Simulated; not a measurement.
# BeCl2 (model cell, started as fluorite): following an unstable mode

Which phase does BeCl2 (model cell, started as fluorite) fall into along its unstable mode, and how much energy does it gain?

Program: an electronic-structure code. Level of theory: DFT PBEsol, scalar-relativistic, plane waves, PAW; PAW set soft_1. Results are calculated unless marked as measured.

Most raw output is cut from this account.

The structure was built from a prototype and need not be the compound's stable phase.

## 1. The structure

Symmetry: Fm-3m, No. 225, cubic system. Conventional cell: a = 5.921 Å, b = 5.921 Å, c = 5.921 Å, α = 90.00°, β = 90.00°, γ = 90.00°. Nearest to Be lie 8 Cl at 2.56 Å. Nearest to Cl lie 4 Be at 2.56 Å. Farther neighbours and most contacts between anions are not listed.

## 2. Response at finite wavevector

The cell comes from relaxations at this level that are not shown. Stability and thermal properties need the whole zone. Linear response on a 4×4×4 q mesh gives force constants as far as a supercell of that size would, and the tensors from the zone-centre run are typed in so that the long-range dipole term is interpolated apart.

input.yaml reads:

```yaml
crystal:
  lattice:
    - [0.0, 2.960324773, 2.960324773]
    - [2.960324773, 0.0, 2.960324773]
    - [2.960324773, 2.960324773, 0.0]
  atoms:
    - { symbol: Be, position: [0.0, 0.0, 0.0] }
    - { symbol: Cl, position: [0.25, 0.25, 0.25] }
    - { symbol: Cl, position: [0.75, 0.75, 0.75] }
kpoints:
  mp_grid: { grid: [8, 8, 8] }
hamiltonian:
  xc: pbesol
  pseudopotentials: { kind: paw, paw: { folder: soft_1 }, xc_functional: pbe }
scf:
  occupations: { method: fixed }
output:
  eigenvalues: true
phonons:
  method: dfpt
  qmesh: [4, 4, 4]
  temperatures: { t_max: 1000, t_step: 50 }
  qpath:
    path:
      - [[0.0, 0.0, 0.0], [0.5, 0.0, 0.5], [0.625, 0.25, 0.625]]
      - [[0.375, 0.375, 0.75], [0.0, 0.0, 0.0], [0.5, 0.5, 0.5], [0.5, 0.25, 0.75], [0.5, 0.0, 0.5]]
    npoints: 10
  non_analytic_term:
    high_frequency_dielectric_tensor: [[4.5976, 0.0, 0.0], [0.0, 4.5976, 0.0], [0.0, 0.0, 4.5976]]
    born_effective_charges:
      - { species: Be, tensor: [[2.9149, 0.0, 0.0], [0.0, 2.9149, 0.0], [0.0, 0.0, 2.9149]] }
      - { species: Cl, tensor: [[-1.4575, 0.0, 0.0], [0.0, -1.4575, 0.0], [0.0, 0.0, -1.4575]] }
      - { species: Cl, tensor: [[-1.4575, 0.0, 0.0], [0.0, -1.4575, 0.0], [0.0, 0.0, -1.4575]] }
    source: "zone-centre run at this cell"
```

Started as:

```
> dft run input.yaml --threads 4 --pin off --max-ram 10240MiB --backend cpu --events-out ev --progress --plain --runs-dir out
```

Run time: 41 s. Hardware: 4 threads of Intel Xeon Platinum 8488C (Sapphire Rapids), shared host; peak memory 1.1 GiB.

Numbers from this step:

| Quantity | Value |
| --- | --- |
| gap on the k-mesh | 1.900 eV |
| volume per atom | 17.30 Å³ |
| sum-rule residual before enforcement | 8.25e-5 eV/Å² |
| lowest frequency on the path | -334.0 cm⁻¹ |
| point group | m-3m |
| highest frequency on the path or at a solved wavevector | 383.4 cm⁻¹ |
| highest optical mode at the zone centre (no LO-TO term) | 219.3 cm⁻¹ |
| lowest optical zone-centre mode | -291.8 cm⁻¹ |
| lowest mode on the q mesh (acoustic modes at Γ apart) | -333.8 cm⁻¹ |

Frequencies (cm⁻¹) solved at each irreducible wavevector; negative means imaginary. Frequencies by wavevector, by row:

```
q in reciprocal lattice units  star  mode 1  mode 2  mode 3  mode 4  mode 5  mode 6  mode 7  mode 8  mode 9
                        0 0 0     1  -291.8  -291.8  -291.8       0       0       0   219.3   219.3   219.3
                     0 0 0.25     8  -310.5  -310.5  -123.3   107.5   107.5   195.1   216.8   216.8   320.8
                     0 0 -0.5     4  -326.7  -326.7    -222   166.6   166.6   193.1     201     201     292
                  0 0.25 0.25     6  -323.6  -323.6  -131.1  -131.1   -54.1   227.8   263.3   263.3   381.9
                  0 0.25 -0.5    24  -330.1  -308.2  -209.7  -170.2  -118.3   236.6   264.2   273.7   301.5
                 0 0.25 -0.25    12  -316.7  -311.3  -182.5  -140.4   112.5   198.2   220.1   246.9   303.6
                  0 -0.5 -0.5     3  -333.8  -333.8  -271.5  -197.9  -197.9   286.2   286.2   311.6   383.4
              0.25 -0.5 -0.25     6  -328.6    -236  -228.9  -225.8  -225.8   237.2   237.2   295.5   305.5
```

Interpolated from a 4×4×4 q mesh, with the LO-TO term (at Γ the limit along the path; where Γ stands inside the path, tables give the limit on arrival). The phonon branches at the labelled points (cm⁻¹):

| point | branch 1 | branch 2 | branch 3 | branch 4 | branch 5 | branch 6 | branch 7 | branch 8 | branch 9 |
| --- | --- | --- | --- | --- | --- | --- | --- | --- | --- |
| Γ | -292 | -292 | 0 | 0 | 0 | 219 | 219 | 219 | 366 |
| halfway | -324 | -324 | -131 | -131 | -54 | 228 | 263 | 263 | 382 |
| X | -334 | -334 | -272 | -198 | -198 | 286 | 286 | 312 | 383 |
| halfway | -334 | -321 | -265 | -201 | -185 | 282 | 283 | 311 | 344 |
| U | -333 | -284 | -248 | -228 | -147 | 262 | 270 | 274 | 308 |
| jump to K | -333 | -284 | -248 | -228 | -147 | 262 | 270 | 274 | 308 |
| halfway | -327 | -299 | -142 | -36 | 166 | 180 | 203 | 236 | 318 |
| Γ | -292 | -292 | 0 | 0 | 0 | 219 | 219 | 219 | 366 |
| halfway | -310 | -310 | -123 | 108 | 108 | 195 | 217 | 217 | 321 |
| L | -327 | -327 | -222 | 167 | 167 | 193 | 201 | 201 | 292 |
| halfway | -329 | -298 | -238 | -114 | -103 | 209 | 237 | 271 | 295 |
| W | -329 | -236 | -229 | -226 | -226 | 237 | 237 | 296 | 306 |
| halfway | -333 | -307 | -259 | -207 | -177 | 267 | 290 | 310 | 311 |
| X | -334 | -334 | -272 | -198 | -198 | 286 | 286 | 312 | 383 |

Symmetry leaves 8 wavevectors to solve. The lowest mode among them, the acoustic zeros apart, lies at q = (0, -0.5, -0.5) and is imaginary, 333.8i cm⁻¹, so the energy falls along it.

## 3. The mode frozen in, largest atomic shift 0 Å

The mode followed lies at q = (0, 0.25, -0.5) with frequency 330.1i cm⁻¹, one of the unstable modes though not the softest. At small amplitude the distorted cell has space group no. 15 by a symmetry search on the positions. The undistorted cell that holds it gives the zero of energy on the same k mesh.

System of this step: BeCl2 (model cell, started as fluorite). Symmetry: Fm-3m, No. 225, cubic system. The conventional cell has a = 5.921 Å, b = 5.921 Å, c = 5.921 Å, α = 90.00°, β = 90.00°, γ = 90.00°. Nearest to Be lie 8 Cl at 2.56 Å. Cl has 4 Be at 2.56 Å nearest. Farther neighbours and most contacts between anions are not listed.

input.yaml reads:

```yaml
crystal:
  lattice:
    - [0.0, -2.960324773, -2.960324773]
    - [5.920649546, 2.960324773, -2.960324773]
    - [2.960324773, -5.920649546, 2.960324773]
  atoms:
    - { symbol: Be, position: [0.5, 0.5, 0.0] }
    - { symbol: Be, position: [0.25, 0.25, 0.5] }
    - { symbol: Be, position: [0.0, 0.0, 0.0] }
    - { symbol: Be, position: [0.75, 0.75, 0.5] }
    - { symbol: Cl, position: [0.1875, 0.9375, 0.625] }
    - { symbol: Cl, position: [0.9375, 0.6875, 0.125] }
    - { symbol: Cl, position: [0.6875, 0.4375, 0.625] }
    - { symbol: Cl, position: [0.4375, 0.1875, 0.125] }
    - { symbol: Cl, position: [0.0625, 0.3125, 0.875] }
    - { symbol: Cl, position: [0.8125, 0.0625, 0.375] }
    - { symbol: Cl, position: [0.5625, 0.8125, 0.875] }
    - { symbol: Cl, position: [0.3125, 0.5625, 0.375] }
kpoints:
  mp_grid: { grid: [6, 4, 6] }
hamiltonian:
  xc: pbesol
  pseudopotentials: { kind: paw, paw: { folder: soft_1 }, xc_functional: pbe }
scf:
  occupations: { method: gaussian, width: 0.02 }
output:
  forces: true
  stress: true
  eigenvalues: true
```

Run time: 4.6 s. Hardware: 4 threads; peak memory 0.83 GiB; 17 s of CPU time.

Numbers from this step:

* pressure: -0.009028 GPa
* energy from the undistorted cell: 0 meV/atom

At this level the gap is 1.90 eV on the k-mesh of the self-consistent run, which can miss the band edges.

## 4. The mode frozen in, largest atomic shift 0.6 Å

The atoms are moved along the unstable eigenvector, the largest shift by 0.6 Å, with the cell fixed.

input.yaml, the sections that differ from step 3:

```yaml
crystal:
  lattice:
    - [0.0, -2.960324773, -2.960324773]
    - [5.920649546, 2.960324773, -2.960324773]
    - [2.960324773, -5.920649546, 2.960324773]
  atoms:
    - { symbol: Be, position: [0.6433167308, 0.5, 0.0] }
    - { symbol: Be, position: [0.3933167308, 0.25, 0.5] }
    - { symbol: Be, position: [-0.1433167308, 0.0, 0.0] }
    - { symbol: Be, position: [0.6066832692, 0.75, 0.5] }
    - { symbol: Cl, position: [0.2038096664, 0.9375, 0.625] }
    - { symbol: Cl, position: [0.9274640167, 0.6875, 0.125] }
    - { symbol: Cl, position: [0.6711903336, 0.4375, 0.625] }
    - { symbol: Cl, position: [0.4475359833, 0.1875, 0.125] }
    - { symbol: Cl, position: [0.0461903336, 0.3125, 0.875] }
    - { symbol: Cl, position: [0.8024640167, 0.0625, 0.375] }
    - { symbol: Cl, position: [0.5788096664, 0.8125, 0.875] }
    - { symbol: Cl, position: [0.3225359833, 0.5625, 0.375] }
# kpoints, hamiltonian, scf, output: as in step 3
```

The job ended after 4.7 s (4 threads; peak memory 0.82 GiB).

This step gave:

```
pressure                         : 5.071 GPa
gap on the k-mesh                : 1.878 eV
energy from the undistorted cell : -157.9 meV/atom
```

The energy, extrapolated to zero smearing, is -157.90 meV/atom against the undistorted cell.

The run ends at a pressure of 5.07 GPa, with forces up to 0.87 eV/Å.

## 5. Energy along the mode, all amplitudes (two of the runs are shown above)

An imaginary frequency means negative curvature, so the energy should fall and then rise again as anharmonic terms take over.

Numbers from this step:

```yaml
depth_at_the_lowest_point_sampled: 157.9 meV/atom
largest_atomic_shift_at_that_point: 0.6 Å
```

Table of energy from the parent by largest atomic shift:

```
largest atomic shift (Å)  energy from the parent (meV/atom)
                   0.000                                  0
                   0.040                              -1.03
                   0.080                              -4.10
                   0.140                              -12.4
                   0.220                              -29.8
                   0.320                              -59.7
                   0.450                               -106
                   0.600                               -158
```

Displacement at unit largest shift by atom:

```csv
atom,x (Å),y (Å),z (Å),size
Be1,0.000,-0.707,-0.707,1.000
Be2,0.000,-0.707,-0.707,1.000
Be3,0.000,0.707,0.707,1.000
Be4,0.000,0.707,0.707,1.000
Cl5,0.000,-0.080,-0.080,0.113
Cl6,0.000,0.050,0.050,0.071
Cl7,0.000,0.080,0.080,0.113
Cl8,0.000,-0.050,-0.050,0.071
Cl9,0.000,0.080,0.080,0.113
Cl10,0.000,0.050,0.050,0.071
Cl11,0.000,-0.080,-0.080,0.113
Cl12,0.000,-0.050,-0.050,0.071
```

The lowest of the steps tried is the last one, at 0.6 Å, 158 meV/atom below the parent; the bottom of the well need not coincide with a step.

## 6. Relaxing from the distorted cell

Starting from the lowest point found, all atoms and the cell are let go, so that strain and other modes of the same symmetry can join in.

Changes to input.yaml since step 4:

```diff
@@ -24,3 +24,3 @@
 scf:
-  occupations: { method: gaussian, width: 0.02 }
+  occupations: { method: fixed }
 output:
@@ -29 +29,6 @@
   eigenvalues: true
+relax:
+  adjacent_minimum: "off"
+  f_tol: 0.002
+  max_steps: 120
+  cell: { stress_tol: 0.03 }
```

Run time: 5.5 min. Hardware: 4 threads; peak memory 1.1 GiB; 21 min of CPU time.

Relaxation path (22 of 37):

| step | energy less that of the first step (eV) | largest force component (eV/Å) | pressure (GPa) | volume (Å³) |
| --- | --- | --- | --- | --- |
| 1 | 0.0000 | 0.6606 | 5.07 | 207.54 |
| 3 | -1.9081 | 0.7730 | -0.21 | 235.99 |
| 4 | -2.9320 | 0.5283 | -0.10 | 244.51 |
| 6 | -5.1496 | 0.4515 | 1.05 | 254.35 |
| 8 | -6.8211 | 0.2455 | 1.96 | 253.71 |
| 10 | -8.1928 | 0.6344 | 0.84 | 250.76 |
| 11 | -8.9632 | 0.8553 | 0.73 | 246.31 |
| 13 | -9.8784 | 0.1608 | 0.33 | 258.39 |
| 15 | -9.9926 | 0.0322 | -0.08 | 267.15 |
| 16 | -9.9995 | 0.0469 | -0.18 | 261.83 |
| 18 | -10.0015 | 0.0018 | 0.00 | 262.22 |
| 20 | -10.0005 | 0.0221 | -0.06 | 263.06 |
| 22* | -10.2204 | 0.0074 | 0.73 | 262.45 |
| 23 | -10.2647 | 0.0132 | 0.55 | 268.39 |
| 25 | -10.3509 | 0.0121 | 0.19 | 291.25 |
| 27 | -10.3679 | 0.0153 | 0.05 | 307.39 |
| 28 | -10.3705 | 0.0217 | 0.07 | 315.28 |
| 30 | -10.3708 | 0.0021 | 0.00 | 319.05 |
| 32 | -10.3709 | 0.0018 | -0.01 | 319.06 |
| 34 | -10.3711 | 0.0049 | 0.00 | 318.11 |
| 35 | -10.3712 | 0.0026 | 0.00 | 317.56 |
| 37* | -10.3769 | 0.0009 | 0.01 | 317.29 |

Relaxation steps marked * repeat the geometry before them on a plane-wave basis chosen anew for their cell, so energy and pressure can jump there. Other such steps can lie between the rows shown. Relaxation step 20 was tried and not accepted.

Forces are held to the 4 operations that the run works with; a distortion that breaks them can't arise in this run.

```
     cell as run  before   after   change
           a (Å)   4.187   5.664  +35.3 %
           b (Å)   7.251   5.197  -28.3 %
           c (Å)   7.251  11.402  +57.2 %
           α (°)   99.59   77.78  -21.9 %
           β (°)   73.22   75.62   +3.3 %
volume (Å³/atom)   17.30   26.44  +52.9 %
```

The atoms that moved most (Å, as changes of fractional coordinates times the final cell):

| atom | dx | dy | dz | length |
| --- | --- | --- | --- | --- |
| Be1 | -0.013 | -0.357 | -0.498 | 0.612 |
| Be3 | -0.013 | 0.498 | 0.357 | 0.612 |
| Be2 | 0.013 | -0.498 | -0.357 | 0.612 |
| Be4 | 0.013 | 0.357 | 0.498 | 0.612 |
| Cl8 | -0.092 | 0.055 | -0.427 | 0.440 |
| Cl10 | 0.092 | -0.055 | 0.427 | 0.440 |
| Cl12 | 0.092 | -0.427 | 0.055 | 0.440 |
| Cl6 | -0.092 | 0.427 | -0.055 | 0.440 |

Final coordinates:

```xyz
12
Lattice="0.0000 -4.0050 -4.0050 4.7679 1.4626 -1.4626 6.5031 -8.3155 4.3105" Properties=species:S:1:pos:R:3 pbc="T T T"
Be    2.3710   -2.2018   -3.8055
Be    4.4565   -5.8650   -0.1423
Be   -0.0130    1.0717    0.9306
Be    6.8405   -5.1339   -0.8738
Cl    8.4684   -4.7041    0.2461
Cl    3.9985   -3.3217   -4.2362
Cl    6.0844   -6.9849   -0.5721
Cl    1.6146   -2.5026   -1.9545
Cl    7.2461   -6.9421    3.3901
Cl    2.8290   -6.2958   -1.2622
Cl    9.6301   -8.6663    0.2033
Cl    5.2129   -4.0140   -0.4430
```

Numbers from this step:

| Quantity | Value |
| --- | --- |
| pressure | 0.009889 GPa |
| gap on the k-mesh | 6.238 eV |
| volume per atom | 26.44 Å³ |

The distorted start has space group C2/c; the relaxation ends in C2/c.

## 7. The phases reached

The phases reached along the modes that were followed are set side by side.

Energies are those of the first relaxation, on the mesh of the frozen mode; space group, volume and gap are those of the last relaxation. Phases, by row:

| mode frozen in | space group | energy from parent (meV/atom) | volume (Å³/atom) | gap on mesh (eV) | lowest zone-centre optical mode (cm⁻¹) | largest shift (Å) |
| --- | --- | --- | --- | --- | --- | --- |
| parent | Fm-3m | 0 | 17.3 | 1.9 | – | – |
| q = (0, -0.5, -0.5), 334i cm⁻¹ | I4/mmm | -612 | 41.84 | 5.367 | 33.6 | 2.94 |
| q = (0, -0.5, -0.5), 334i cm⁻¹ | Cmmm | -681 | 28.85 | 4.331 | 36.1 | 2.026 |
| q = (0, -0.5, -0.5), 334i cm⁻¹ | P2/m | -682.5 | 26.92 | 3.952 | 29.3 | 2.005 |
| q = (0, 0.25, -0.5), 330i cm⁻¹ | C2/c | -1023 | 26.44 | 6.238 | – | 1.419 |

## 8. Results

| Property | Result |
| --- | --- |
| unstable mode of the parent | q = (0, 0.25, -0.5), 330i cm⁻¹ |
| depth at the lowest point sampled | 158 meV/atom |
| largest atomic shift at that point | 0.6 Å |
| space group reached (within 0.01 Å) | C2/c |
| energy gained over the parent (first relaxation, on the mesh of the frozen mode) | 1023 meV/atom |
| volume per atom, phase reached | 26.4 Å³ |
| gap on the k-mesh, phase reached | 6.24 eV |

In words: Along this mode the structure falls into C2/c, 1023 meV/atom below the parent. At the parent's cell the well is 157.9 meV/atom deep on the steps tried, with its lowest point at a shift of 0.6 Å. That is the last step tried, so the steps alone don't bracket the bottom of the well. Relaxing atoms and cell changes the gain by +864.74 meV/atom against the lowest step (energies at zero smearing). Most of the total comes from this relaxation. The modes of the phase reached were not computed on this path. Of the 4 patterns followed to their end from this parent, this one reaches the lowest energy. Each path keeps the symmetry of its pattern, so a lower phase may lie along a pattern not tried. The program warns that the interpolation holds no quadrupole term, so branches close to Γ can be off in this crystal. The volume moved by more than a tenth on the k mesh of the start, so the energy gain is rough. The PAW files were made for PBE and serve the other functionals too. The starting cell was built on a prototype and not taken from a measurement, so the phase need not exist.

[Logs are printed without paths, hosts, clocks, repeated set-up lines and the standing remarks that a program may print on its own settings, such as how far it seeks lower states.]

[Hosts, paths, dates, database ids (printed as entryN), source tags and the programs' standing remarks are cut or masked in the printed files.]
